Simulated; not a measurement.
**From PBE to G0W0: Ga2S3 (alpha (ferroelectric) quintuple layer)**

Wanted: the gap of Ga2S3 (alpha (ferroelectric) quintuple layer) with a many-body correction, and the time that it takes.

Method: PBE, then G0W0 on it, plane waves, PAW.

### 1. The starting structure

The cell holds 5 atoms: 3 S and 2 Ga. Its edges and angles: a = 3.646 Å, b = 3.646 Å, c = 35.100 Å, α = 90.0°, β = 90.0°, γ = 120.0°. Vacuum lies along c.

Coordinates:

```cif
data_structure
_symmetry_space_group_name_H-M 'P 1'
_symmetry_Int_Tables_number 1
_cell_length_a 3.6458
_cell_length_b 3.6458
_cell_length_c 35.1000
_cell_angle_alpha 90.000
_cell_angle_beta 90.000
_cell_angle_gamma 120.000
_cell_volume 404.04
loop_
_atom_site_label
_atom_site_type_symbol
_atom_site_fract_x
_atom_site_fract_y
_atom_site_fract_z
_atom_site_occupancy
S1 S 0.00000 0.00000 0.58478 1
Ga2 Ga 0.33333 0.66667 0.55482 1
S3 S 0.33333 0.66667 0.49167 1
Ga4 Ga 0.66667 0.33333 0.44761 1
S5 S 0.00000 0.00000 0.41522 1
```

The structure was relaxed with PBE. The runs that relaxed it are not among those shown. The Coulomb interaction is cut off across the vacuum.

### 2. Bands along the symmetry lines

Levels along a band path and on the mesh show where this functional puts the band edges.

This step: DFT, PBE, plane waves, PAW; PAW set soft_1.

input.yaml reads:

```yaml
crystal:
  lattice:
    - [3.6458057, 0.0, 0.0]
    - [-1.82290285, 3.1573603534, 0.0]
    - [0.0, 0.0, 35.1]
  atoms:
    - { symbol: S, position: [0.0, 0.0, 0.5847783428] }
    - { symbol: Ga, position: [0.3333333333, 0.6666666667, 0.5548184617] }
    - { symbol: S, position: [0.3333333333, 0.6666666667, 0.4916661319] }
    - { symbol: Ga, position: [0.6666666667, 0.3333333333, 0.4476090537] }
    - { symbol: S, position: [0.0, 0.0, 0.4152216572] }
  periodic: [true, true, false]
kpoints:
  mp_grid: { grid: [6, 6, 1] }
  band_path:
    path:
      - [0, 0, 0]
      - [0.5, 0, 0]
      - [0.3333333333333, 0.3333333333333, 0]
      - [0, 0, 0]
    npoints: 10
hamiltonian:
  xc: pbe
  pseudopotentials: { kind: paw, paw: { folder: soft_1 } }
scf:
  occupations: { method: fermi_dirac, width: 0.02 }
  n_extra_bands: 5
output:
  eigenvalues: true
  write_density: true
  write_potential: true
  elf: true
  volumetric_format: npy
```

Run with:

```bash
> dft run input.yaml --threads 4 --pin off --max-ram 17510MiB --backend cpu --events-out ev --progress --plain --runs-dir out
```

Numbers of over 12 decimals in the logs are rounded to 6 here.

What it wrote:

```text
scf.n_extra_bands = 5 over 22 filled bands (N_el = 44.0): the run solves 27 bands
Engine: dft, aarch64-unknown-linux-gnu
Pseudopotentials: kind: paw
Pseudopotential: S, paw, valence charge 6, recommended cutoff 420 eV (normal), soft_1/S.paw
Pseudopotential: Ga, paw, valence charge 13, recommended cutoff 420 eV (normal), soft_1/Ga.paw
Functional definition: PBE
  parameter kappa = 0.804
  parameter beta = 0.066725
  exchange = pbe_x(kappa = kappa, mu = beta*pi^2/3)
  correlation = pbe_c(beta = beta)
Crystal: 5 atoms, lattice volume = 404.040 Å³
Basis set: ecut = 420 eV, 7797 PW (Γ)
Bands: 27, of which v1, the nominal top of the filled ones, is band 22 counted from 1 (21 counted from 0)
Symmetry: 6 space group operations
Space group: P3m1 (ITA 156), of the structure as read, at distance tolerance 7.4e-5 Å
k-points: 7 of 36 (time reversal used)
Non-local potential: S, projectors of the file, l = 0: 2, l = 1: 2, l = 2: 1
Non-local potential: Ga, projectors of the file, l = 0: 2, l = 1: 2, l = 2: 3, l = 3: 1
PAW form: soft (Blöchl's): semilocal exchange-correlation on the pseudo side does not see the compensation charge
PAW one-centre angular grid: S, 110 points (default); XC on 64 Gauss nodes
PAW one-centre angular grid: Ga, 590 points (default); XC on 64 Gauss nodes
Initial density: superposition of atomic densities (neutral atoms: chi_scale 0, normalization atom)
Initial wavefunctions: pseudopotential atomic-orbital guess
Functional: x = pbe(κ = 0.804, μ = 0.219515), c = pbe(β = 0.066725)
SCF iter   1: F=—  HF=-10276.095305 eV  |F-HF|=—  |Δ(HF+E_count)|=         —  Δρ=2.53e-2  dr2=3.52e0  ethr=3.10e-3  ⟨swp⟩=14.9  Hψ=1512  notcnv=0
preconditioner: auto → Resta (q_TF=auto, 1.885 Å⁻¹)  ε∞=1.9  [insulator: Δε(μ)=2.481 eV  Ē_g=13.289 eV  σ=0.020 eV  W_gap=1.00  n_scr=20 (ndim 8)  ℏωp=12.3 eV  f_vac=0.721  D(μ)=0.00/eV (n_scr^D=0)  ε∞_Penn≈1.9  vacuum switching on, ρ_ref=1.3e-2 e/Å³]
SCF iter   2: F=—  HF=-10275.443927 eV  |F-HF|=—  |Δ(HF+E_count)|=   6.51e-1  Δρ=1.27e-2  dr2=2.40e0  ethr=3.10e-3  ⟨swp⟩=5.1  Hψ=532  notcnv=0  defer=7
SCF iter   3: F=—  HF=-10275.465162 eV  |F-HF|=—  |Δ(HF+E_count)|=   2.12e-2  Δρ=9.41e-3  dr2=2.14e0  ethr=3.10e-3  ⟨swp⟩=4.4  Hψ=350  notcnv=0  defer=6
SCF iter   4: F=—  HF=-10275.246593 eV  |F-HF|=—  |Δ(HF+E_count)|=   2.19e-1  Δρ=4.46e-3  dr2=7.69e-2  ethr=3.10e-3  ⟨swp⟩=3.4  Hψ=305  notcnv=0  defer=7
SCF iter   5: F=—  HF=-10275.242295 eV  |F-HF|=—  |Δ(HF+E_count)|=   4.30e-3  Δρ=1.08e-3  dr2=8.22e-3  ethr=1.75e-4  ⟨swp⟩=4.4  Hψ=447  notcnv=0  defer=7
SCF iter   6: F=—  HF=-10275.242104 eV  |F-HF|=—  |Δ(HF+E_count)|=   1.91e-4  Δρ=3.40e-4  dr2=1.44e-3  ethr=1.87e-5  ⟨swp⟩=4.9  Hψ=434  notcnv=0  defer=7
SCF iter   7: F=—  HF=-10275.241940 eV  |F-HF|=—  |Δ(HF+E_count)|=   1.64e-4  Δρ=1.45e-4  dr2=6.64e-5  ethr=3.28e-6  ⟨swp⟩=3.3  Hψ=350  notcnv=0  defer=7
SCF iter   8: F=—  HF=-10275.242007 eV  |F-HF|=—  |Δ(HF+E_count)|=   6.74e-5  Δρ=3.82e-5  dr2=1.94e-5  ethr=1.51e-7  ⟨swp⟩=3.4  Hψ=470  notcnv=0  defer=7
SCF iter   9: F=—  HF=-10275.242009 eV  |F-HF|=—  |Δ(HF+E_count)|=   1.96e-6  Δρ=1.63e-5  dr2=1.45e-6  ethr=4.40e-8  ⟨swp⟩=2.1  Hψ=354  notcnv=0  defer=7
SCF iter  10: F=—  HF=-10275.242010 eV  |F-HF|=—  |Δ(HF+E_count)|=   8.28e-7  Δρ=6.59e-6  dr2=2.16e-7  ethr=3.29e-9  ⟨swp⟩=3.0  Hψ=429  notcnv=0  defer=7
SCF iter  11: F=-10275.242010 eV  HF=-10275.242010 eV  |F-HF|=3.87e-9  |Δ(HF+E_count)|=   9.31e-8  Δρ=1.43e-6  dr2=1.60e-8  ethr=2.27e-10  ⟨swp⟩=16.9  Hψ=970  notcnv=0
SCF 1 converged in 11 iterations: F = -10275.242010 eV  dr2 = 1.60e-8
  greatest PAW one-centre occupation: 0.996 electrons in one spin orbital (limit 2), on the Ga atom at site 3 (counted from 0), in its partial waves of l = 2
NSCF: frozen V_eff on 31 k-points
WARN: The output density's exchange-correlation potential varies sharply where the density is thin. Do not read a vacuum level from v_tot or v_xc, or from such a field of the output density. On a cell that repeats whose density bears no net charge and no dipole along the vacuum's axis use v_es (v_loc + v_h of the components); under efield.dipole_correction with no amplitude use v_es + v_field, which holds any externa [...]
SCF converged after 11 iterations
Free energy (F): -10275.242010 eV
Harris-Foulkes:  -10275.242010 eV  (|F-HF|=3.87e-9)
Internal energy: -10275.242010 eV  (E = F + TS)
E sigma→0 (E₀):  -10275.242010 eV
Fermi energy:    -5.279581 eV
--- Per-component energies (eV) ---
  E_band       = -684.335845
  E_kinetic    = 537.954787
  E_local      = -98898.530027  (includes V_loc(G=0)·N_el)
  E_nonlocal   = -78.545577
  E_hartree    = 49482.721977
  E_xc         = -390.831538
  E_vxc        = -356.891634  (∫ρ·V_xc dr)
  E_paw        = -5814.806681  (= ΣΔE_a)
  E_vpaw       = -853.771655  (= ΣTr[D̂ρ^β])
  E_aug_tail   = -0.000422  (compensation charges beyond the density's cutoff)
  E_ewald      = 44886.795469
  E_smearing   = -0.000000  (= −TS)
  E_closure    = -0.000000  (closes the sum)
  Σ components = -10275.242010   (vs F -10275.242010, Δ=0.00e0)
--- Band table (eV; the first three rows and the last of 7) ---
  k-point 0: bands = [... 18 lower, -6.4486, -6.4486, -6.3178, -6.3178, -4.4746, -3.2067, -1.6441 (-1.6441°), -1.1248, ... 1 higher]
  k-point 1: bands = [... 18 lower, -7.2608, -7.1446, -6.8269, -6.1204, -3.5697, -2.7254, -1.8003 (-1.8003°), -0.8297, ... 1 higher]
  k-point 2: bands = [... 18 lower, -7.9891, -7.8760, -6.9382, -6.2622, -3.9867, -3.4186, -2.3134, -0.6630, ... 1 higher]
  k-point 6: bands = [... 18 lower, -8.7531, -8.4566, -7.9700, -6.4649, -3.5364, -2.8322, -1.3622, -0.3731, ... 1 higher]
  ° read free of the cell's end (the report's vacuum.weakly_bound_levels)
```

Run time: 7 s. Hardware: 4 threads of Arm Neoverse V2, shared host; peak memory 0.63 GiB; 26 s of CPU time.

Numbers from this step:

```
filled bands                    : 22
gap                             : 1.646 eV
valence top at                  : k = (0.150, 0.000, 0.000)
conduction bottom at            : Γ
least direct gap                : 1.843 eV
cell height                     : 35.1 Å
thickness between outer atoms   : 5.951 Å
ionisation potential (top face) : 5.426 eV
electron affinity (top face)    : 3.780 eV
```

Over mesh and path the gap is 1.646 eV, from k = (0.150, 0.000, 0.000) to k = Γ. The least direct gap found is 1.843 eV, at k = Γ. The program's warnings for this run: xc potential rough in thin density.

The electronic bands at the labelled points (eV, zero at the top of the highest nominally filled band):

```
  point  band 19  band 20  band 21  band 22  band 23  band 24  band 25  band 26
      Γ    -0.33    -0.33    -0.20    -0.20     1.65     2.91     4.48     5.00
halfway    -1.57    -1.43    -0.80    -0.05     2.48     3.10     4.11     5.46
      M    -2.20    -2.04    -0.78    -0.24     1.84     2.21     3.40     5.22
halfway    -2.44    -2.25    -1.27    -0.40     2.49     2.94     4.14     5.39
      K    -2.63    -2.34    -1.85    -0.34     2.58     3.29     4.76     5.75
halfway    -2.39    -1.07    -0.86    -0.50     2.91     3.50     4.44     4.91
      Γ    -0.33    -0.33    -0.20    -0.20     1.65     2.91     4.48     5.00
```

Valence density in the ca plane at fractional y = 0.667, with atoms of Ga and S within 0.2 Å of it. It is the smooth field of the valence electrons, not physical close to the nuclei.

Values in e/Å³, 6 rows by 16 columns, each cell a mean:
```
 0  0  0  0  0  0  0  0  0  0  0  0  0  0  0  0
 0  0  0  0  0  0  0  0  0  0  0  0  0  0  0  0
 0  0  0  0  0  0  0  0  0  0  1  0  1  0  0  0
 0  0  0  0  0  0  0  0  0  1  1  1 15  0  0  0
 0  0  0  0  0  0  0  0  0  1  1  1  8  0  0  0
 0  0  0  0  0  0  0  0  0  0  0  0  0  0  0  0
```
Columns run along c (16.0 Å, from fractional 0.20 to 0.66 of the cell), rows up along a (3.6 Å). Atoms in or near the plane, at fractional coordinates: Ga at (0.55, 0.33), S at (0.49, 0.33).

ELF in the ca plane at fractional y = 0.667, with atoms of Ga and S within 0.2 Å of it. It is the smooth field of the valence electrons, not physical close to the nuclei.

Ten even steps from '0' (0.00) to '9' (0.87), each cell a mean:
```
00000000000000012578887422233210124678775310
00000000000000013578997421111000025778876310
00000000000000012467886422344321124677765210
00000000000000001235554323799863223456542100
00000000000000000011221115999985222233210000
00000000000000000000000027853696200122100000
00000000000000000000000027710496200021000000
00000000000000000000000027964796210122100000
00000000000000000012222115999985222234211000
00000000000000001345665323688753223566543100
```
Columns run along c (16.0 Å, from fractional 0.20 to 0.66 of the cell), rows up along a (3.6 Å). Atoms in or near the plane, at fractional coordinates: Ga at (0.55, 0.33), S at (0.49, 0.33).

### 3. One-shot GW

G0W0 replaces the xc potential by a self-energy built once from the orbitals of the start. Levels are corrected in the window of bands that the input names, at points of the mesh.

This step: G0W0 on PBE, plane waves, PAW; PAW set soft_1.

input.yaml, the sections that differ from step 2:

```yaml
kpoints:
  mp_grid: { grid: [6, 6, 1] }
scf:
  occupations: { method: fixed }
  convergence: { dr2_threshold: 1.0e-10 }
gw:
  n_empty_bands: 480
  ecut_chi: 65.0
  qp_bands: [v2, c2]
  qp_kpoints: band_edges
  screening: { model: contour_deformation }
# crystal, hamiltonian: as in step 2
# output: removed
```

What it wrote:

```text
[...]
Crystal: 5 atoms, lattice volume = 404.040 Å³
Basis set: ecut = 420 eV, 7797 PW (Γ)
Bands: 27, of which v1, the nominal top of the filled ones, is band 22 counted from 1 (21 counted from 0)
Symmetry: 6 space group operations
[...]
k-points: 7 of 36 (time reversal used)
[...]
SCF iter   1: F=—  HF=-10276.096191 eV  |F-HF|=—  |Δ(HF+E_count)|=         —  Δρ=2.50e-2  dr2=3.43e0  ethr=3.10e-3  ⟨swp⟩=7.6  Hψ=1009  notcnv=0  defer=21
[...]
SCF iter  14: F=-10275.242010 eV  HF=-10275.242010 eV  |F-HF|=1.04e-10  |Δ(HF+E_count)|=  2.16e-10  Δρ=1.07e-7  dr2=5.17e-11  ethr=1.00e-12  ⟨swp⟩=18.3  Hψ=1403  notcnv=0
SCF 1 converged in 14 iterations: F = -10275.242010 eV  dr2 = 5.17e-11
[...]
NSCF: frozen V_eff on 7 k-points
G₀W₀ screening: q 1/7
[... further progress lines ...]
SCF converged after 14 iterations
Free energy (F): -10275.242010 eV
[...]
Internal energy: -10275.242010 eV  (E = F + TS)
E sigma→0 (E₀):  -10275.242010 eV
Fermi energy:    -6.120447 eV
[...]
--- Band table (eV; the first three rows and the last of 7) ---
  k-point 0: bands = [... 18 lower, -6.4487, -6.4487, -6.3178, -6.3178, -4.4747, -3.2067, -1.6441 (-1.6442°), -1.1248, ... 1 higher]
  k-point 1: bands = [... 18 lower, -7.2609, -7.1446, -6.8269, -6.1204, -3.5698, -2.7255, -1.8004 (-1.8004°), -0.8298, ... 1 higher]
  k-point 2: bands = [... 18 lower, -7.9891, -7.8761, -6.9383, -6.2622, -3.9868, -3.4187, -2.3134, -0.6630, ... 1 higher]
  k-point 6: bands = [... 18 lower, -8.7532, -8.4567, -7.9701, -6.4649, -3.5365, -2.8323, -1.3623, -0.3732, ... 1 higher]
  ° read free of the cell's end (the report's vacuum.weakly_bound_levels)
--- G₀W₀: contour deformation, 6 samples at zero and on the imaginary axis and 2 off it, 36 q-points, 480 empty bands' worth ---
  eigenvalues of the whole cell's RPA ε∞ on this k-mesh (on a slab, of 1 + 4πα/V) = 1.2073, 2.6159, 2.6159; static W/v taken at q = 0 is 0.550665
  bands read: the sum over 502 bands ends inside a degenerate multiplet in 1 slot, whose members it reads at an even weight; the widest, k=0: bands 502 to 503 (counted from 1) at 1/2 each
  gw.qp_kpoints: band_edges: 6 of 7 stored k-points solved, in 1 pass; an edge of the gap read off the rows below is read off those points alone
    valence top: of the k-points left out ik 4 came nearest to being solved in a further pass, in band 22 (counted from 1, as in the quasiparticle table): it holds the edge there only if its correction is more favourable than any solved in that band by at least 0.504 eV; those differ by 0.076 eV
    conduction bottom: of the k-points left out ik 4 came nearest to being solved in a further pass, in band 23 (counted from 1, as in the quasiparticle table): it holds the edge there only if its correction is more favourable than any solved in that band by at least 1.142 eV; those differ by 0.222 eV
    ik  band        ε_KS         Σx   Σc(E_QP)       V_xc       Z   E_QP_lin       E_QP  E_QP is
     0    21     -6.3178   -18.7194     2.1699   -15.9871  0.7423    -6.8875    -6.8803  root
     0    22     -6.3178   -18.7194     2.1699   -15.9871  0.7423    -6.8875    -6.8803  root
     0    23     -4.4747   -10.2274    -3.2606   -14.3196  0.7791    -3.6310    -3.6431  root
     0    24     -3.2067   -10.3623    -3.5331   -14.7603  0.7765    -2.3266    -2.3419  root
     1    21     -6.8269   -17.7456     2.3490   -14.7759  0.7304    -7.4588    -7.4476  root
     1    22     -6.1204   -18.6815     2.0828   -16.0609  0.7435    -6.6645    -6.6583  root
     1    23     -3.5698   -10.6201    -3.4887   -15.0360  0.7675    -2.6241    -2.6425  root
     1    24     -2.7255    -9.9722    -3.6864   -14.5237  0.7643    -1.8420    -1.8604  root
     2    21     -6.9383   -17.7062     2.4054   -14.6824  0.7226    -7.5689    -7.5566  root
     2    22     -6.2622   -18.6351     2.1409   -15.9284  0.7418    -6.8352    -6.8280  root
     2    23     -3.9868    -9.3982    -3.3195   -13.5018  0.7758    -3.1915    -3.2027  root
     2    24     -3.4187    -9.5156    -3.5830   -13.9384  0.7715    -2.5640    -2.5790  root
     3    21     -6.8996   -17.6842     2.4298   -14.6336  0.7204    -7.5329    -7.5204  root
     3    22     -6.3647   -18.6235     2.1808   -15.8613  0.7406    -6.9538    -6.9460  root
     3    23     -4.2794    -9.5273    -3.1818   -13.4410  0.7767    -3.5385    -3.5476  root
     3    24     -3.9078    -9.4642    -3.4433   -13.7381  0.7765    -3.0640    -3.0772  root
     5    21     -7.3244   -18.0289     2.3366   -15.0783  0.7271    -7.9510    -7.9384  root
     5    22     -6.5547   -17.8571     2.3189   -14.9243  0.7305    -7.1789    -7.1686  root
     5    23     -3.5430    -9.9608    -3.3132   -14.0629  0.7682    -2.7419    -2.7542  root
     5    24     -3.0692   -10.0811    -3.6494   -14.6703  0.7635    -2.1075    -2.1294  root
     6    21     -7.9701   -18.1620     2.3729   -15.1752  0.7232    -8.5979    -8.5840  root
     6    22     -6.4649   -17.9200     2.3550   -14.9534  0.7289    -7.0867    -7.0765  root
     6    23     -3.5365    -8.9273    -3.3718   -13.0043  0.7727    -2.8217    -2.8313  root
     6    24     -2.8323   -10.2003    -3.7727   -14.9613  0.7602    -1.8177    -1.8439  root
```

Elapsed: 5.7 min, on 4 threads; peak memory 5.1 GiB; 22 min of CPU time.

Numbers from this step:

```yaml
bands_summed: 502
plane_waves_in_the_screening_matrix: 521
q_points_in_the_mesh: 36
g0w0_gap_over_the_corrected_points: 3.015 eV
k_of_the_valence_top: 0, 0.1667, 0
k_of_the_conduction_bottom: 0, 0, 0
starting_gap_on_the_mesh: 1.646 eV
z_at_the_valence_top: 0.7435
z_at_the_conduction_bottom: 0.7791
least_direct_g0w0_gap_over_the_corrected_points: 3.237 eV
```

Over 6 of 7 irreducible mesh points the G0W0 gap is 3.015 eV, from k = (0.000, 0.167, 0.000) to k = Γ. The PBE gap of this run on the mesh is 1.646 eV. The two states that bound the G0W0 gap lie that far apart at the start, so the correction of the gap is 3.015 − 1.646 = +1.369 eV.

Labels follow the order of the start: v1 is the top filled band, c1 the lowest empty one; levels that stay degenerate share a row, the window can cut a multiplet, doubted levels are not marked in this list, bands outside the window were not corrected, and the list may be a part of the corrected levels. The levels before and after the correction (eV, zero at the valence-band top of each column):

```csv
,conduction bottom,valence top
Kohn-Sham,1.65,0.00
G0W0,3.02,0.00
```

```csv
,level,occupation,energy (eV)
Kohn-Sham,Γ v2-v1,2,-0.197
Kohn-Sham,Γ c1,0,1.646
Kohn-Sham,Γ c2,0,2.914
Kohn-Sham,(0 0.167 0) v2,2,-0.706
Kohn-Sham,(0 0.167 0) v1,2,0.000
Kohn-Sham,(0 0.167 0) c1,0,2.551
Kohn-Sham,(0 0.167 0) c2,0,3.395
G0W0,Γ v2-v1,2,-0.222
G0W0,Γ c1,0,3.015
G0W0,Γ c2,0,4.316
G0W0,(0 0.167 0) v2,2,-0.789
G0W0,(0 0.167 0) v1,2,0.000
G0W0,(0 0.167 0) c1,0,4.016
G0W0,(0 0.167 0) c2,0,4.798
```

The parts of the quasiparticle energy for the two states that bound the G0W0 gap, in eV on the run's own scale (QP = start + Σx + Σc − Vxc, with Σc at the quasiparticle energy):

| edge | k | band | start | Σx | Σc | Vxc | Z | QP |
| --- | --- | --- | --- | --- | --- | --- | --- | --- |
| valence top | (0.000, 0.167, 0.000) | 22 | −6.120 | −18.681 | 2.083 | −16.061 | 0.744 | −6.658 |
| conduction bottom | Γ | 23 | −4.475 | −10.227 | −3.261 | −14.320 | 0.779 | −3.643 |

(Continued in part 2 of 2.)

[Paths, hosts, dates, memory and timing lines, banners, echoed tables and standing remarks are left out of the program output.]

[Logs are printed without paths, hosts, clocks, repeated set-up lines and the standing remarks that a program may print on its own settings, such as how far it seeks lower states.]

[Runs of the session that timed out or met a known fault of the program may be left out.]

[Cells called generated may have been cut or substituted from an entry of the Crystallography Open Database or the Materials Project.]

[Hosts, paths, dates, database ids (printed as entryN), source tags and the programs' standing remarks are cut or masked in the printed files.]
